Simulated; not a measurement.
Records of electronic-structure calculations.

```
! title: (BP)3(GaN)1 [001] superlattice, started as zinc blende: phonons and vibrational spectra
! method: DFT LDA, scalar-relativistic, plane waves, PAW
! program: unnamed code
! settings of one run: cutoff 420 eV, 12×12×4 k-mesh, Methfessel-Paxton occupations, smearing width 0.2 eV
! cost: 4 runs, 3.4 min in all on 8 threads of Intel Xeon Platinum 8259CL at 2.50GHz (Skylake/Cascade Lake), shared host (the runs of this entry)
! notes: The structure was built from a prototype and need not be the compound’s stable phase. With no gap, or one that is small against the smearing, the frequencies hang on the k mesh and the smearing, most of all near Kohn anomalies. A semilocal functional can close a gap that the real compound would have, so the metallic treatment may be an artefact of the level. The starting cell was built on a prototype and not taken from a measurement, so the phase need not exist. These are harmonic frequencies at zero temperature: anharmonic shifts, linewidths and thermal expansion are left out.
! space group after relaxation (within 0.01 Å): Pmm2
! volume per atom: 11.4 Å³
! electronic character: no gap on this mesh
! highest optical mode at the zone centre (no LO-TO term): 831 cm⁻¹
! lowest optical zone-centre mode: -207 cm⁻¹
! imaginary modes at Γ (the only wavevector solved): yes
CELL_PARAMETERS angstrom
2.25904 2.25904 0.00000
-2.21451 2.21451 0.00000
0.00000 0.00000 9.10626
ATOMIC_POSITIONS crystal
B 0.00000 0.00000 0.99484
B 0.50000 0.50000 0.24039
B 0.00000 0.00000 0.48790
Ga 0.50000 0.50000 0.78534
N 0.00000 0.50000 0.90593
P 0.50000 0.00000 0.11678
P 0.00000 0.50000 0.36246
P 0.50000 0.00000 0.60636
```

[Logs are printed without paths, hosts, clocks, repeated set-up lines and the standing remarks that a program may print on its own settings, such as how far it seeks lower states.]

[Hosts, paths, dates, database ids (printed as entryN), source tags and the programs' standing remarks are cut or masked in the printed files.]
